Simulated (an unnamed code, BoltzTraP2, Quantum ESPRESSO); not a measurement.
# Quantum ESPRESSO and the unnamed code on the carriers of CsH (invented, NiAs type)

Wanted: the same band-edge quantities of CsH (invented, NiAs type) from two programs at one cell.

Method: DFT PBEsol, scalar-relativistic, plane waves, PseudoDojo norm-conserving pseudopotentials, in Quantum ESPRESSO 7.5 and the unnamed code.

## Step 1: The structure

It takes space group P6_3/mmc (No. 194, hexagonal). Conventional cell: a = 4.280 Å, b = 4.280 Å, c = 7.678 Å, α = 90.00°, β = 90.00°, γ = 120.00°. Cs has 6 H at 3.13 Å nearest. Nearest to H lie 6 Cs at 3.13 Å. Farther neighbours are not listed.

## Step 2: Ground state, Quantum ESPRESSO

The self-consistent density of the unstrained cell, on which its band runs build.

The input, scf.in:

```
&control
   calculation = 'scf'
   prefix = 'x'
   outdir = './tmp'
   pseudo_dir = './pseudo'
   tprnfor = .true.
   tstress = .true.
/
&system
   ibrav = 0
   nat = 4
   ntyp = 2
   ecutwfc = 72.0
   occupations = 'fixed'
   nbnd = 12
/
&electrons
   conv_thr = 1.0d-12
   mixing_beta = 0.7
   electron_maxstep = 100
/
ATOMIC_SPECIES
 Cs    132.9055  Cs.upf
 H       1.0080  H.upf
CELL_PARAMETERS angstrom
     4.279858540    0.000000000    0.000000000
    -2.139929270    3.706466221    0.000000000
     0.000000000    0.000000000    7.678451730
ATOMIC_POSITIONS crystal
 Cs     0.000000000   0.000000000   0.000000000
 Cs     0.000000000   0.000000000   0.500000000
 H      0.333333333   0.666666667   0.250000000
 H      0.666666667   0.333333333   0.750000000
K_POINTS automatic
 6 6 4 0 0 0
```

Command:

```bash
OMP_NUM_THREADS=1 mpirun -n 4 pw.x -nk 4 -in scf.in > scf.out
```

Log:

```text
Program PWSCF v.7.5

     This program is part of the open-source Quantum ESPRESSO suite
     for quantum simulation of materials; please cite
         "P. Giannozzi et al., J. Phys.:Condens. Matter 21 395502 (2009);
         "P. Giannozzi et al., J. Phys.:Condens. Matter 29 465901 (2017);
         "P. Giannozzi et al., J. Chem. Phys. 152 154105 (2020);
     in publications or presentations arising from this work. More details at

     Message from routine setup:
     using ibrav=0 with symmetry is DISCOURAGED, use correct ibrav instead

     G-vector sticks info
     --------------------
     sticks:   dense  smooth     PW     G-vecs:    dense   smooth      PW
     Sum        1285    1285    367                67783    67783   10259

     Using Slab Decomposition

     bravais-lattice index     =            0
     lattice parameter (alat)  =       8.0878  a.u.
     unit-cell volume          =     821.9771 (a.u.)^3
     number of atoms/cell      =            4
     number of atomic types    =            2
     number of electrons       =        20.00
     number of Kohn-Sham states=           12
     kinetic-energy cutoff     =      72.0000  Ry
     charge density cutoff     =     288.0000  Ry
     scf convergence threshold =      1.0E-12
     mixing beta               =       0.7000
     number of iterations used =            8  plain     mixing
     Exchange-correlation= PBESOL
                           (   1   4  10   8   0   0   0)

     celldm(1)=   8.087760  celldm(2)=   0.000000  celldm(3)=   0.000000
     celldm(4)=   0.000000  celldm(5)=   0.000000  celldm(6)=   0.000000

     crystal axes: (cart. coord. in units of alat)
               a(1) = (   1.000000   0.000000   0.000000 )
               a(2) = (  -0.500000   0.866025   0.000000 )
               a(3) = (   0.000000   0.000000   1.794090 )

     reciprocal axes: (cart. coord. in units 2 pi/alat)
               b(1) = (  1.000000  0.577350 -0.000000 )
               b(2) = (  0.000000  1.154701  0.000000 )
               b(3) = (  0.000000 -0.000000  0.557386 )

     PseudoPot. # 1 for Cs read from file:
     ./pseudo/Cs.upf
     Pseudo is Norm-conserving + core correction, Zval =  9.0
     Using radial grid of 2384 points,  8 beta functions with:
                l(1) =   0
                l(2) =   0
                l(3) =   1
                l(4) =   1
                l(5) =   2
                l(6) =   2
                l(7) =   3
                l(8) =   3

     PseudoPot. # 2 for H  read from file:
     ./pseudo/H.upf
     Pseudo is Norm-conserving, Zval =  1.0
     Using radial grid of 1180 points,  3 beta functions with:
                l(1) =   0
                l(2) =   0
                l(3) =   1

     atomic species   valence    mass     pseudopotential
     Cs                9.00   132.90550     Cs( 1.00)
     H                 1.00     1.00800     H ( 1.00)

     24 Sym. Ops., with inversion, found (12 have fractional translation)

   Cartesian axes

     site n.     atom                  positions (alat units)
         1        Cs     tau(   1) = (   0.0000000   0.0000000   0.0000000  )
         2        Cs     tau(   2) = (   0.0000000   0.0000000   0.8970450  )
         3        H      tau(   3) = (  -0.0000000   0.5773503   0.4485225  )
         4        H      tau(   4) = (   0.5000000   0.2886751   1.3455676  )

     number of k points=    21
                       cart. coord. in units 2pi/alat
        k(    1) = (   0.0000000   0.0000000   0.0000000), wk =   0.0138889
        k(    2) = (   0.0000000   0.0000000   0.1393464), wk =   0.0277778
        k(    3) = (   0.0000000   0.0000000  -0.2786928), wk =   0.0138889
        k(    4) = (   0.0000000   0.1924501   0.0000000), wk =   0.0833333
        k(    5) = (   0.0000000   0.1924501   0.1393464), wk =   0.1666667
        k(    6) = (   0.0000000   0.1924501  -0.2786928), wk =   0.0833333
        k(    7) = (   0.0000000   0.3849002   0.0000000), wk =   0.0833333
        k(    8) = (   0.0000000   0.3849002   0.1393464), wk =   0.1666667
        k(    9) = (   0.0000000   0.3849002  -0.2786928), wk =   0.0833333
        k(   10) = (   0.0000000  -0.5773503   0.0000000), wk =   0.0416667
        k(   11) = (   0.0000000  -0.5773503   0.1393464), wk =   0.0833333
        k(   12) = (   0.0000000  -0.5773503  -0.2786928), wk =   0.0416667
        k(   13) = (   0.1666667   0.2886751   0.0000000), wk =   0.0833333
        k(   14) = (   0.1666667   0.2886751   0.1393464), wk =   0.1666667
        k(   15) = (   0.1666667   0.2886751  -0.2786928), wk =   0.0833333
        k(   16) = (   0.1666667   0.4811252   0.0000000), wk =   0.1666667
        k(   17) = (   0.1666667   0.4811252   0.1393464), wk =   0.3333333
        k(   18) = (   0.1666667   0.4811252  -0.2786928), wk =   0.1666667
        k(   19) = (   0.3333333   0.5773503   0.0000000), wk =   0.0277778
        k(   20) = (   0.3333333   0.5773503   0.1393464), wk =   0.0555556
        k(   21) = (   0.3333333   0.5773503  -0.2786928), wk =   0.0277778

     Dense  grid:    67783 G-vectors     FFT dimensions: (  45,  45,  80)

     Initial potential from superposition of free atoms

     starting charge      19.9269, renormalised to      20.0000
     Starting wfcs are   12 randomized atomic wfcs

     per-process dynamical memory:    55.9 Mb

     Self-consistent Calculation

     iteration #  1     ecut=    72.00 Ry     beta= 0.70
     Davidson diagonalization with overlap
     ethr =  1.00E-02,  avg # of iterations =  5.3

     total energy              =     -95.73428846 Ry
     estimated scf accuracy    <       0.33679200 Ry

     iteration #  2     ecut=    72.00 Ry     beta= 0.70
     Davidson diagonalization with overlap
     ethr =  1.68E-03,  avg # of iterations =  3.1

     total energy              =     -95.82417350 Ry
     estimated scf accuracy    <       0.02591617 Ry

     iteration #  3     ecut=    72.00 Ry     beta= 0.70
     Davidson diagonalization with overlap
     ethr =  1.30E-04,  avg # of iterations =  3.5

     total energy              =     -95.82796188 Ry
     estimated scf accuracy    <       0.00097796 Ry

     iteration #  4     ecut=    72.00 Ry     beta= 0.70
     Davidson diagonalization with overlap
     ethr =  4.89E-06,  avg # of iterations =  8.0

     total energy              =     -95.82841921 Ry
     estimated scf accuracy    <       0.00042582 Ry

     iteration #  5     ecut=    72.00 Ry     beta= 0.70
     Davidson diagonalization with overlap
     ethr =  2.13E-06,  avg # of iterations =  3.0

     total energy              =     -95.82853734 Ry
     estimated scf accuracy    <       0.00001841 Ry

     iteration #  6     ecut=    72.00 Ry     beta= 0.70
     Davidson diagonalization with overlap
     ethr =  9.20E-08,  avg # of iterations =  4.5

     total energy              =     -95.82854908 Ry
     estimated scf accuracy    <       0.00000042 Ry

     iteration #  7     ecut=    72.00 Ry     beta= 0.70
     Davidson diagonalization with overlap
     ethr =  2.08E-09,  avg # of iterations =  6.6

     total energy              =     -95.82855020 Ry
     estimated scf accuracy    <       0.00000002 Ry

     iteration #  8     ecut=    72.00 Ry     beta= 0.70
     Davidson diagonalization with overlap
     ethr =  8.43E-11,  avg # of iterations =  4.6

     total energy              =     -95.82855021 Ry
     estimated scf accuracy    <          2.1E-09 Ry

     iteration #  9     ecut=    72.00 Ry     beta= 0.70
     Davidson diagonalization with overlap
     ethr =  1.06E-11,  avg # of iterations =  3.7

     total energy              =     -95.82855021 Ry
     estimated scf accuracy    <          2.5E-11 Ry

     iteration # 10     ecut=    72.00 Ry     beta= 0.70
     Davidson diagonalization with overlap
     ethr =  1.23E-13,  avg # of iterations =  8.1

     total energy              =     -95.82855021 Ry
     estimated scf accuracy    <          2.5E-12 Ry

     iteration # 11     ecut=    72.00 Ry     beta= 0.70
     Davidson diagonalization with overlap
     ethr =  1.00E-13,  avg # of iterations =  1.2

     End of self-consistent calculation

          k = 0.0000 0.0000 0.0000 (  8463 PWs)   bands (ev):

   -17.8691 -17.7205  -5.4435  -4.2350  -4.2350  -4.0805  -4.0805  -3.9567
     1.8625   3.6110   6.1883   7.1741

          k = 0.0000 0.0000 0.1393 (  8421 PWs)   bands (ev):

   -17.8480 -17.7429  -5.2600  -4.2203  -4.2130  -4.2130  -4.1038  -4.1038
     2.1097   3.2930   6.5724   7.3623

          k = 0.0000 0.0000-0.2787 (  8440 PWs)   bands (ev):

   -17.7961 -17.7961  -4.7781  -4.7781  -4.1590  -4.1590  -4.1590  -4.1590
     2.6762   2.6762   7.2408   7.2408

          k = 0.0000 0.1925 0.0000 (  8479 PWs)   bands (ev):

   -17.8454 -17.6986  -5.3786  -4.5188  -4.3110  -4.2905  -4.1306  -3.9295
     2.2619   3.3230   6.8043   7.4233

          k = 0.0000 0.1925 0.1393 (  8453 PWs)   bands (ev):

   -17.8245 -17.7207  -5.1993  -4.4945  -4.3410  -4.2678  -4.1778  -4.1547
     2.4503   3.1868   6.9466   7.5727

          k = 0.0000 0.1925-0.2787 (  8454 PWs)   bands (ev):

   -17.7732 -17.7732  -4.7341  -4.7341  -4.4080  -4.4080  -4.2119  -4.2119
     2.8427   2.8427   7.3178   7.3178

          k = 0.0000 0.3849 0.0000 (  8473 PWs)   bands (ev):

   -17.7971 -17.6542  -5.2437  -5.0107  -4.7301  -4.3977  -4.2277  -3.8742
     2.5964   3.2955   6.4166   7.3252

          k = 0.0000 0.3849 0.1393 (  8503 PWs)   bands (ev):

   -17.7767 -17.6757  -5.0749  -4.9717  -4.7705  -4.3736  -4.2534  -4.1070
     2.7258   3.2312   6.5174   7.1213

          k = 0.0000 0.3849-0.2787 (  8476 PWs)   bands (ev):

   -17.7268 -17.7268  -4.8850  -4.8850  -4.6088  -4.6088  -4.3143  -4.3143
     3.0070   3.0070   6.8058   6.8058

          k = 0.0000-0.5774 0.0000 (  8480 PWs)   bands (ev):

   -17.7725 -17.6317  -5.2409  -5.1616  -4.9230  -4.4495  -4.2748  -3.8460
     2.4044   3.7524   5.7522   7.1592

          k = 0.0000-0.5774 0.1393 (  8490 PWs)   bands (ev):

   -17.7525 -17.6529  -5.1927  -4.9982  -4.9717  -4.4248  -4.3012  -4.0707
     2.5808   3.5196   5.9768   7.0266

          k = 0.0000-0.5774-0.2787 (  8480 PWs)   bands (ev):

   -17.7032 -17.7032  -5.0846  -5.0846  -4.5622  -4.5622  -4.3638  -4.3638
     3.0245   3.0245   6.5120   6.5120

          k = 0.1667 0.2887 0.0000 (  8499 PWs)   bands (ev):

   -17.8092 -17.6654  -5.2776  -4.8479  -4.5889  -4.4295  -4.2506  -3.8881
     2.8232   2.9787   7.1093   7.5487

          k = 0.1667 0.2887 0.1393 (  8473 PWs)   bands (ev):

   -17.7888 -17.6871  -5.1050  -4.8143  -4.6258  -4.4040  -4.2778  -4.1244
     2.9019   3.0003   7.1607   7.4939

          k = 0.1667 0.2887-0.2787 (  8474 PWs)   bands (ev):

   -17.7385 -17.7385  -4.7523  -4.7523  -4.6151  -4.6151  -4.3416  -4.3416
     2.9994   2.9994   7.2742   7.2742

          k = 0.1667 0.4811 0.0000 (  8496 PWs)   bands (ev):

   -17.7726 -17.6318  -5.1748  -5.1108  -4.8221  -4.6002  -4.3962  -3.8461
     2.6654   3.4219   6.3116   7.3594

          k = 0.1667 0.4811 0.1393 (  8490 PWs)   bands (ev):

   -17.7525 -17.6530  -5.0772  -5.0015  -4.8659  -4.5712  -4.4271  -4.0703
     2.7900   3.3305   6.4952   7.3095

          k = 0.1667 0.4811-0.2787 (  8498 PWs)   bands (ev):

   -17.7033 -17.7033  -4.9760  -4.9760  -4.5632  -4.5632  -4.4981  -4.4981
     3.0753   3.0753   6.9181   6.9181

          k = 0.3333 0.5774 0.0000 (  8457 PWs)   bands (ev):

   -17.7603 -17.6205  -5.1352  -4.9408  -4.9408  -4.6790  -4.6790  -3.8320
     3.0621   3.0621   6.9587   6.9587

          k = 0.3333 0.5774 0.1393 (  8466 PWs)   bands (ev):

   -17.7404 -17.6415  -4.9677  -4.9056  -4.9056  -4.7184  -4.7184  -4.0520
     3.0955   3.0955   7.0102   7.0102

          k = 0.3333 0.5774-0.2787 (  8526 PWs)   bands (ev):

   -17.6915 -17.6915  -4.8345  -4.8345  -4.7937  -4.7937  -4.5354  -4.5354
     3.1296   3.1296   7.0694   7.0695

     highest occupied, lowest unoccupied level (ev):     3.7524    5.7522

!    total energy              =     -95.82855021 Ry
     estimated scf accuracy    <          1.4E-13 Ry

     The total energy is the sum of the following terms:
     one-electron contribution =     -13.24581176 Ry
     hartree contribution      =      12.60239611 Ry
     xc contribution           =     -28.74175131 Ry
     ewald contribution        =     -66.44338325 Ry

     convergence has been achieved in  11 iterations

     Forces acting on atoms (cartesian axes, Ry/au):

     atom    1 type  1   force =     0.00000000    0.00000000   -0.00000000
     atom    2 type  1   force =    -0.00000000   -0.00000000    0.00000000
     atom    3 type  2   force =    -0.00000000   -0.00000000    0.00000000
     atom    4 type  2   force =     0.00000000    0.00000000   -0.00000000

     Total force =     0.000000     Total SCF correction =     0.000000

     Computing stress (Cartesian axis) and pressure

          total   stress  (Ry/bohr**3)                   (kbar)     P=        0.05
   0.00000008  -0.00000000   0.00000000            0.01       -0.00        0.00
  -0.00000000   0.00000008   0.00000000           -0.00        0.01        0.00
   0.00000000   0.00000000   0.00000081            0.00        0.00        0.12

     Writing all to output data dir ./tmp/x.save/ :
     XML data file, charge density, pseudopotentials, collected wavefunctions

   JOB DONE.
```

The job ended after 15 s (4 MPI ranks of Arm Neoverse V2, shared host; peak memory 0.12 GiB).

Numbers from this step:

| Quantity | Value |
| --- | --- |
| free energy | -1303.8138 eV |
| energy per atom | -325.9535 eV |
| volume per atom | 30.45 Å³ |
| pressure | 0.004667 GPa |
| gap on the ground-state mesh | 2.000 eV |

At this level the gap is 2.00 eV on the k-mesh of the self-consistent run, which can miss the band edges.

[end of part 1 of 4]

[Launcher and loader lines and one remark on files are left out of these logs.]

[Logs are printed without paths, hosts, clocks, repeated set-up lines and the standing remarks that a program may print on its own settings, such as how far it seeks lower states.]

[Hosts, paths, dates, database ids (printed as entryN), source tags and the programs' standing remarks are cut or masked in the printed files.]
